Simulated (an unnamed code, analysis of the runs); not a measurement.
# Scatterers in a linear Zr chain, part 2 of 5

Which defect blocks the current most, and in which spin?

unnamed code; DFT RPBE, plane waves, PAW; relaxation of a chain's period (the session's first sound run).

So far, absolute moment (μB): step 2 (relaxing the period) 0.501.

**3. The wire at its relaxed period**

This step: DFT RPBE, plane waves, PAW; channels and complex bands of a perfect chain (unnamed code).

At the relaxed period the Bloch states of the perfect chain are found at each energy: those that move forward count the open channels, and those that decay describe how a disturbance dies away inside the wire itself. An energy step of 0.035 eV is under the 0.039 eV that the program asks for its thermal average at 300 K.

input.yaml reads:

```yaml
crystal:
  lattice:
    - [7.5, 0.0, 0.0]
    - [0.0, 7.5, 0.0]
    - [0.0, 0.0, 2.5682940468]
  atoms:
    - { symbol: Zr, position: [0.5, 0.5, 0.0], spin: 0.5 }
magnetization:
  spin_polarized: true
kpoints:
  mp_grid: { grid: [1, 1, 32] }
scf:
  occupations: { method: fermi_dirac, width: 0.05 }
hamiltonian:
  xc: rpbe
output:
  transmission:
    e_range: [-2, 2]
    de: 0.035
    kmesh: [1, 1]
    reduced_basis: true
    leads: [[0, 0]]
```

Run with:

```sh
dft run input.yaml --threads 4 --pin off --max-ram 8192MiB --backend cpu --events-out ev --progress --plain --runs-dir out
```

Numbers of over 12 decimals in the logs are rounded to 6 here.

The log of the run:

```text
[...]
Crystal: 1 atoms, lattice volume = 144.467 Å³
Basis set: ecut = 420 eV, 2849 PW (Γ)
Bands: 11, of which v1, the nominal top of the filled ones, is band 6 counted from 1 (5 counted from 0)
Symmetry: 16 space group operations
[...]
k-points: 17 of 32
[...]
Starting moments: Σ|m| = 0.5 μB on 1 of 1 site
[...]
SCF iter   1: F=—  HF=-4186.893613 eV  |F-HF|=—  |Δ(HF+E_count)|=         —  Δρ=1.68e-2 (↑1.46e-2 ↓1.68e-2)  dr2=2.73e0  dr2_m=6.50e-3  M=0.349 μB ∫|m|=0.349 μB  β_m=0.30  ethr=3.10e-3  ⟨swp⟩=5.9  Hψ=2285  notcnv=0
[...]
SCF iter  13: F=-4187.226987 eV  HF=-4187.226987 eV  |F-HF|=3.21e-9  |Δ(HF+E_count)|=   1.62e-8  Δρ=1.30e-7 (↑1.30e-7 ↓9.91e-8)  dr2=1.52e-11  dr2_m=1.41e-11  M=0.491 μB ∫|m|=0.491 μB  ethr=2.42e-12  ⟨swp⟩=3.6  Hψ=1767  notcnv=0
SCF 1 converged in 13 iterations: F = -4187.226987 eV  dr2 = 1.52e-11
[...]
the search or the solves at the SCF's close seem to have found levels that the self-consistency loop had missed (the run counts 2). By its estimate they hold under 1e-12 electrons; where the run keeps them, the occupations were computed again with them
transmission: 8 of 48 steps passed
transmission: 12 of 48 steps passed
[...]
transmission: 48 of 48 steps passed
SCF converged after 13 iterations
Magnetization: 0.4906 μB (6.2453 up, 5.7547 down)
Absolute magnetization: 0.4908 μB (∫|ρ↑−ρ↓|, with the PAW one-centre terms)
[...]
Per-site moments (μB) at R_I (Å): [(0.205360, 1.059421294305)]
Free energy (F): -4187.226987 eV
[...]
Internal energy: -4187.204962 eV  (E = F + TS)
E sigma→0 (E₀):  -4187.215975 eV
Entropy (-TS):   -0.022025 eV (-22.025 meV/atom)
Fermi energy:    -0.492271 eV
[...]
--- Band table (eV; the first three rows and the last of 34) ---
  k-point 0 ↑: bands = [... 2 lower, -28.2137, -26.0436, -3.0822, -1.7554, -0.8400, -0.4798, 0.9542, 0.9542, ... 1 higher]
  k-point 1 ↑: bands = [... 2 lower, -28.2101, -26.0760, -3.0198, -1.7233, -0.8250, -0.4652, 0.9450, 0.9450, ... 1 higher]
  k-point 2 ↑: bands = [... 2 lower, -28.1994, -26.1713, -2.8392, -1.6231, -0.7802, -0.4218, 0.9125, 0.9125, ... 1 higher]
  k-point 16 ↓: bands = [... 2 lower, -27.5674, -27.5674, -2.0215, -2.0215, 1.7227, 1.8531, 2.4219, 3.7529, ... 1 higher]
--- Transmission ---
  basis      : 497 plane waves across, 4 finite elements along
  points     : 1, standing for a mesh of 1 x 1
  filling    : by the input's occupations and mesh, since the crystals that have channels conduct as metals do. If one of these is a semiconductor, that mesh has misplaced its level
  energies   : 115 from -2.000000 to 1.990000 eV about the Fermi level, 0.035000 eV apart; the leads are filled to 0.000000 eV, and channels, transmission and decay are at -0.005000 eV
  crystal 0  : Zr1, at the sites [0, 0], period 2.5683 Å: whole cells are its period
    offset         : up to 0.0000 Å between an atom of the period and one for which it stands
    filled         : 12.5 meV under the level at which it is neutral
    channels       : 5.000000e0 up, 4.000000e0 down
    conductance    : 6.4616e14 S/m² at 300 K; may be off by some 0.0 % by where its bands' edges are placed, 1.3 % from the distance to neutral
```

Elapsed: 25 s, on 4 threads of Arm Neoverse V1, shared host; peak memory 0.53 GiB.

The column dr2 measures how far the density is from self-consistency, as an energy; F and HF (Harris–Foulkes) agree once it is small.

This step gave:

| Property | Result |
| --- | --- |
| energy at zero smearing | -4187.2160 eV |
| total moment | 0.4906 μB |
| absolute moment | 0.4908 μB |
| channels at the energy nearest the Fermi level, spin up | 5 |
| channels at the energy nearest the Fermi level, spin down | 4 |
| conductance of the lead as this run defines it | 4.691 G₀ |
| band gap | 0 eV |

Table of open channels of the lead by energy, zero at the Fermi level:

```tsv
energy (eV)	spin up	spin down
-2.000	1	1
-1.790	1	1
-1.615	3	1
-1.405	3	3
-1.195	4	3
-0.985	4	3
-0.810	4	4
-0.600	4	4
-0.390	4	4
-0.215	5	4
-0.005	5	4
0.205	6	5
0.415	6	6
0.590	6	6
0.800	6	6
1.010	6	6
1.185	6	6
1.395	6	6
1.605	4	6
1.815	3	4
```

Spin up; the slowest values at each energy, most degenerate partners merged, listed up to 1.5 1/Å. Table of Im kz of the slowest decaying states by energy, zero at the Fermi level:

```tsv
energy (eV)	decay 1 (Å⁻¹)	decay 2 (Å⁻¹)	decay 3 (Å⁻¹)	decay 4 (Å⁻¹)
-2.000	0.232	0.404	0.764	0.847
-1.790	0.124	0.335	0.717	0.805
-1.615	0.268	0.675	0.768	1.06
-1.405	0.165	0.620	0.721	1.03
-1.195	0.558	0.669	0.999	1.12
-0.985	0.487	0.611	0.969	1.10
-0.810	0.417	0.558	0.943	1.07
-0.600	0.310	0.484	0.911	1.05
-0.390	0.128	0.396	0.878	1.02
-0.215	0.299	0.848	0.996	1.17
-0.005	0.0837	0.812	0.967	1.14
0.205	0.772	0.938	1.12	1.26
0.415	0.730	0.907	1.09	1.24
0.590	0.692	0.880	1.07	1.22
0.800	0.641	0.848	1.04	1.19
1.010	0.582	0.813	1.01	1.17
1.185	0.522	0.784	0.981	1.15
1.395	0.417	0.747	0.950	1.13
1.605	0.296	0.707	0.917	1.10
1.815	0.150	0.325	0.666	0.883
```

Spin down; the slowest values at each energy, most degenerate partners merged, listed up to 1.5 1/Å. The Im kz of the slowest decaying states by energy, zero at the Fermi level:

```tsv
energy (eV)	decay 1 (Å⁻¹)	decay 2 (Å⁻¹)	decay 3 (Å⁻¹)	decay 4 (Å⁻¹)
-2.000	0.291	0.499	0.868	0.879
-1.790	0.218	0.442	0.829	0.840
-1.615	0.126	0.389	0.795	0.805
-1.405	0.317	0.751	0.760	1.06
-1.195	0.231	0.704	0.712	1.03
-0.985	0.0968	0.653	0.659	1.00
-0.810	0.606	0.612	0.977	1.09
-0.600	0.544	0.547	0.946	1.07
-0.390	0.472	0.473	0.914	1.04
-0.215	0.399	0.401	0.887	1.02
-0.005	0.281	0.290	0.852	0.989
0.205	0.0769	0.816	0.960	1.15
0.415	0.777	0.930	1.12	1.26
0.590	0.743	0.904	1.10	1.24
0.800	0.699	0.872	1.07	1.22
1.010	0.650	0.839	1.04	1.19
1.185	0.603	0.810	1.02	1.17
1.395	0.537	0.774	0.985	1.15
1.605	0.446	0.737	0.954	1.13
1.815	0.282	0.697	0.921	1.10
```

By hand: the program gives 6.4616 × 10^14 S/m² over the cell's cross-section of 56.25 Å² = 5.625 × 10^-19 m², so one cell conducts 3.635 × 10^-4 S. Divided by G0 = 2e²/h = 7.748 × 10^-5 S this is 4.69 G0, a resistance of 2.75 kΩ.

At the computed energy nearest the Fermi level there are 5 spin-up and 4 spin-down channels, and the thermal average gives 4.69 G₀.

**4. The open system, k-mesh 1×1×4**

This step: DFT RPBE, plane waves, PAW; transmission of a junction in a chain (unnamed code).

System of this step: linear Zr chain, abrupt collinear domain wall. The cell holds 12 atoms: 12 Zr. Cell: a = 7.500 Å, b = 7.500 Å, c = 30.820 Å, α = 90.0°, β = 90.0°, γ = 90.0°. Vacuum lies along a and b. The structure's axis is c.

The cell is now read as a scatterer between two semi-infinite leads, named by two sites one period apart. The scattering states in its self-consistent potential are matched to the leads' states at each energy. One point across is taken, as for a wire in vacuum.

input.yaml reads:

```yaml
crystal:
  lattice:
    - [7.5, 0.0, 0.0]
    - [0.0, 7.5, 0.0]
    - [0.0, 0.0, 30.8195285618]
  atoms:
    - { symbol: Zr, position: [0.5, 0.5, 0.0], spin: 0.5 }
    - { symbol: Zr, position: [0.5, 0.5, 0.083333333], spin: 0.5 }
    - { symbol: Zr, position: [0.5, 0.5, 0.166666667], spin: 0.5 }
    - { symbol: Zr, position: [0.5, 0.5, 0.25], spin: 0.5 }
    - { symbol: Zr, position: [0.5, 0.5, 0.333333333], spin: 0.5 }
    - { symbol: Zr, position: [0.5, 0.5, 0.416666667], spin: 0.5 }
    - { symbol: Zr, position: [0.5, 0.5, 0.5], spin: -0.5 }
    - { symbol: Zr, position: [0.5, 0.5, 0.583333333], spin: -0.5 }
    - { symbol: Zr, position: [0.5, 0.5, 0.666666667], spin: -0.5 }
    - { symbol: Zr, position: [0.5, 0.5, 0.75], spin: -0.5 }
    - { symbol: Zr, position: [0.5, 0.5, 0.833333333], spin: -0.5 }
    - { symbol: Zr, position: [0.5, 0.5, 0.916666667], spin: -0.5 }
magnetization:
  spin_polarized: true
kpoints:
  mp_grid: { grid: [1, 1, 4] }
scf:
  occupations: { method: fermi_dirac, width: 0.05 }
hamiltonian:
  xc: rpbe
output:
  transmission:
    e_range: [-2, 2]
    de: 0.035
    kmesh: [1, 1]
    reduced_basis: true
    leads: [[2, 3], [8, 9]]
  write_potential: true
  write_density: true
  volumetric_format: npy
```

The log of the run:

```text
[...]
Crystal: 12 atoms, lattice volume = 1733.598 Å³
Basis set: ecut = 420 eV, 33943 PW (Γ)
Bands: 90, of which v1, the nominal top of the filled ones, is band 72 counted from 1 (71 counted from 0)
Symmetry: 16 space group operations
[...]
k-points: 3 of 4
[...]
Starting moments: Σ|m| = 6 μB on 12 of 12 sites
Starting magnetic order: antiferromagnet; a translation exchanges its spin sublattices: spin-degenerate at every k-point
[...]
SCF iter   1: F=—  HF=-50242.043735 eV  |F-HF|=—  |Δ(HF+E_count)|=         —  Δρ=1.59e-2 (↑1.59e-2 ↓1.59e-2)  dr2=3.39e1  dr2_m=1.15e-1  M=0.000 μB ∫|m|=3.461 μB  β_m=0.30  ethr=3.10e-3  ⟨swp⟩=6.0  Hψ=882  notcnv=0
[...]
SCF iter  17: F=-50246.693090 eV  HF=-50246.693090 eV  |F-HF|=1.02e-9  |Δ(HF+E_count)|=   2.53e-7  Δρ=2.51e-7 (↑2.51e-7 ↓2.51e-7)  dr2=2.73e-9  dr2_m=6.67e-10  M=0.000 μB ∫|m|=5.455 μB  ethr=9.42e-12  ⟨swp⟩=4.0  Hψ=623  notcnv=0
SCF 1 converged in 17 iterations: F = -50246.693090 eV  dr2 = 2.73e-9
[...]
transmission: 48 of 288 steps passed
transmission: 72 of 288 steps passed
[...]
transmission: 288 of 288 steps passed
WARN: The input density's exchange-correlation potential varies sharply where the density is thin. Do not read a vacuum level from v_tot or v_xc, or from such a field of the output density. On a cell that repeats whose density bears no net charge and no dipole along the vacuum's axis use v_es (v_loc + v_h of the components); under efield.dipole_correction with no amplitude use v_es + v_field, which holds any external [...]
SCF converged after 17 iterations
Magnetization: 0.0000 μB (72.0000 up, 72.0000 down)
Absolute magnetization: 5.4553 μB (∫|ρ↑−ρ↓|, with the PAW one-centre terms)
[...]
Per-site moments (μB) at R_I (Å): [(0.128426, 1.059421), (0.243123, 1.059421), (0.194768, 1.059421), (0.194768, 1.059421), (0.243123, 1.059421), (0.128426, 1.059421), (-0.128426, 1.059421), (-0.243123, 1.059421), (-0.194768, 1.059421), (-0.194768, 1.059421), (-0.243123, 1.059421), (-0.128426, 1.059421)]
Free energy (F): -50246.693090 eV
[...]
Internal energy: -50246.448081 eV  (E = F + TS)
E sigma→0 (E₀):  -50246.570585 eV
Entropy (-TS):   -0.245009 eV (-20.417 meV/atom)
Fermi energy:    -0.482849 eV
[...]
--- Band table (eV; the first three rows and the last of 6) ---
  k-point 0 ↑: bands = [... 68 lower, -0.7322, -0.5957, -0.4181, -0.4160, -0.3918, -0.3489, -0.3470, -0.3470, ... 14 higher]
  k-point 1 ↑: bands = [... 68 lower, -0.7231, -0.5964, -0.5881, -0.5881, -0.4892, -0.4144, -0.3410, -0.3055, ... 14 higher]
  k-point 2 ↑: bands = [... 68 lower, -0.8198, -0.8198, -0.7816, -0.5971, -0.4127, -0.3314, -0.3174, -0.2404, ... 14 higher]
  k-point 2 ↓: bands = [... 68 lower, -0.8198, -0.8198, -0.7816, -0.5971, -0.4127, -0.3314, -0.3174, -0.2404, ... 14 higher]
--- Transmission ---
  basis      : 497 plane waves across, 24 finite elements along
  points     : 1, standing for a mesh of 1 x 1
[...]
crystal 0  : Zr1, at the sites [2, 3], period 2.5683 Å, over 15.41 Å; its Hamiltonian steps by up to 80.3 meV: too much for a lead, lay more layers or, if its atoms are ordered, name the step of that order
[...]
filled         : 5.1 meV over the level at which it is neutral
    channels       : 5.000000e0 up, 4.000000e0 down
[...]
filled         : 5.1 meV over the level at which it is neutral
    channels       : 4.000000e0 up, 5.000000e0 down
[...]
junction   : crystal 0 to crystal 1, 7.12 to 19.96 Å
    transmission   : 3.997361e0 up, 3.997373e0 down
    error estimate : 1.006248e-3 up, 7.216766e-4 down from the reduction of the transverse basis, at the most 2.313254e-3 at 1.430000 eV
    conductance    : 5.5086e14 S/m² at 300 K (5.5029e14 on every other energy)
    error estimate : 0.1 % from the energy spacing and 0.0 % from band edges of the leads and from resonances (wavevectors taken as independent; lower de), 0.0 % from the reduction of the transverse basis, 0.2 % from the steps of its leads' Hamiltonians or their offsets (lay more layers), 0.0 % from the distance to neutral
    resistance     : 2.5326e-4 Ω µm² beyond half of each lead's own
```

Wall time 2.2 min (4 threads); peak memory 3.2 GiB.

This step gave:

- energy at zero smearing: -50246.5706 eV
- absolute moment: 5.455 μB
- transmission at the energy nearest the Fermi level, spin up: 3.997
- transmission at the energy nearest the Fermi level, spin down: 3.997
- step of the lead's Hamiltonian: 80.3 meV
- conductance of the junction: 3.999 G₀

Table of transmission by energy, zero at the Fermi level:

```tsv
energy (eV)	spin up	spin down
-2.000	0.984	0.984
-1.790	0.991	0.991
-1.615	0.994	0.994
-1.405	2.85	2.85
-1.195	2.96	2.96
-0.985	2.98	2.98
-0.810	3.89	3.89
-0.600	3.97	3.97
-0.390	3.99	3.99
-0.215	3.99	3.99
-0.005	4.00	4.00
0.205	5.19	5.19
0.415	5.78	5.78
0.590	5.90	5.90
0.800	5.97	5.97
1.010	5.99	5.99
1.045	5.99	5.99
1.185	5.98	5.98
1.395	5.78	5.77
1.605	3.78	3.78
1.815	2.97	2.97
```

Open channels of the lead against energy, zero at the Fermi level:

```tsv
energy (eV)	spin up	spin down
-2.000	1	1
-1.895	1	1
-1.790	1	1
-1.685	3	1
-1.615	3	1
-1.510	3	3
-1.405	3	3
-1.300	3	3
-1.195	4	3
-1.090	4	3
-0.985	4	3
-0.915	4	4
-0.810	4	4
-0.705	4	4
-0.600	4	4
-0.495	4	4
-0.390	4	4
-0.285	5	4
-0.215	5	4
-0.110	5	4
-0.005	5	4
0.100	6	4
0.205	6	6
0.310	6	6
0.415	6	6
0.485	6	6
0.590	6	6
0.695	6	6
0.800	6	6
0.905	6	6
1.010	6	6
1.115	6	6
1.185	6	6
1.290	6	6
1.395	6	6
1.500	4	6
1.605	4	6
1.710	3	4
1.815	3	4
1.885	3	4
```

Site moment by atom:

```tsv
atom	site moment (μB)
Zr1	0.128
Zr2	0.243
Zr3	0.195
Zr4	0.195
Zr5	0.243
Zr6	0.128
Zr7	-0.128
Zr8	-0.243
Zr9	-0.195
Zr10	-0.195
Zr11	-0.243
Zr12	-0.128
```

By hand: the program gives 5.5086 × 10^14 S/m² over the cell's cross-section of 56.25 Å² = 5.625 × 10^-19 m², so one cell conducts 3.099 × 10^-4 S. Divided by G0 = 2e²/h = 7.748 × 10^-5 S this is 4.00 G0, a resistance of 3.23 kΩ.

The conductance is 4.00 G₀, with 5 spin-up and 4 spin-down channels open in the lead. The lead's Hamiltonian steps by 80.3 meV, which the program calls too much for a lead.

**5. Landauer integrals**

This step: Landauer integrals over the computed T(E), interpolated linearly between its energies (analysis of the runs above).

Conductance and thermopower are moments of T(E) over the thermal window; sliding the window along E stands for a gate that leaves T(E) rigid.

Numbers from this step:

- conductance at 300 K, interpolated from T(E): 3.999 G₀
- thermopower at 300 K: -0.3379 μV/K
- Lorenz number over L0: 1.007
- spin polarisation of the transmission: -1.25e-4 %

T(E) held rigid; rough near sharp steps of T(E). Table of conductance at 300 K by shift of the leads' level:

```tsv
shift of the leads' level (eV)	conductance at 300 K (G₀)
-1.65	1.03
-1.55	1.74
-1.40	2.83
-1.30	2.92
-1.20	2.96
-1.10	2.98
-0.95	3.44
-0.85	3.83
-0.75	3.92
-0.65	3.95
-0.50	3.98
-0.40	3.99
-0.30	3.99
-0.15	4.00
-0.05	4.00
0.05	4.01
0.15	4.39
0.30	5.58
0.40	5.76
0.50	5.85
0.65	5.92
0.75	5.96
0.85	5.98
0.95	5.99
1.10	5.99
1.20	5.98
1.30	5.92
1.40	5.39
1.55	3.87
1.65	3.55
```

T(E) held rigid; rough near sharp steps of T(E). Table of thermopower at 300 K by shift of the leads' level:

```tsv
shift of the leads' level (eV)	thermopower at 300 K (μV/K)
-1.65	-13.8
-1.55	-51.1
-1.45	-12.2
-1.40	-5.02
-1.30	-1.36
-1.20	-0.597
-1.10	-1.02
-1.05	-3.48
-0.95	-12.8
-0.85	-3.44
-0.75	-0.996
-0.65	-0.445
-0.60	-0.323
-0.50	-0.185
-0.40	-0.113
-0.30	-0.0720
-0.20	-0.0468
-0.15	-0.0380
-0.05	-0.0805
0.05	-1.61
0.15	-14.5
0.20	-14.7
0.30	-4.22
0.40	-1.49
0.50	-0.843
0.60	-0.581
0.65	-0.492
0.75	-0.341
0.85	-0.208
0.95	-0.0875
1.05	0.0256
1.10	0.0881
1.20	0.332
1.30	2.09
1.40	16.0
1.45	22.0
1.55	5.74
1.65	10.6
```

The two levels move by half the bias each and T(E) is held rigid. Table of current from the zero-bias T(E) by bias:

```tsv
bias (V)	current from the zero-bias T(E) (μA)
0.000	0
0.100	31.0
0.200	62.1
0.300	93.9
0.400	127
0.500	163
0.600	200
0.700	237
0.800	275
0.900	313
1.000	351
1.100	389
1.200	427
1.300	465
1.400	503
1.500	542
1.600	580
1.700	618
1.800	656
1.900	693
2.000	729
```

By hand, Mott's formula: S = −(π²k²T/3e) d ln T/dE, and π²k²T/3e = 7.33 μV/K × eV at 300 K. The computed T is 7.99 at -0.075 eV and 8.00 at +0.065 eV (both spins added), so d ln T/dE ≈ 0.00260 per eV and S ≈ -0.0191 μV/K, against -0.338 from the integrals.

The thermopower is -0.338 μV/K. The Lorenz ratio is 1.01, where the Wiedemann-Franz law gives 1. Moving the level by up to 0.1 eV either way gives -6.4 to -0.038 μV/K.

[end of part 2 of 5]

[Logs are printed without paths, hosts, clocks, repeated set-up lines and the standing remarks that a program may print on its own settings, such as how far it seeks lower states.]

[Hosts, paths, dates, database ids (printed as entryN), source tags and the programs' standing remarks are cut or masked in the printed files.]
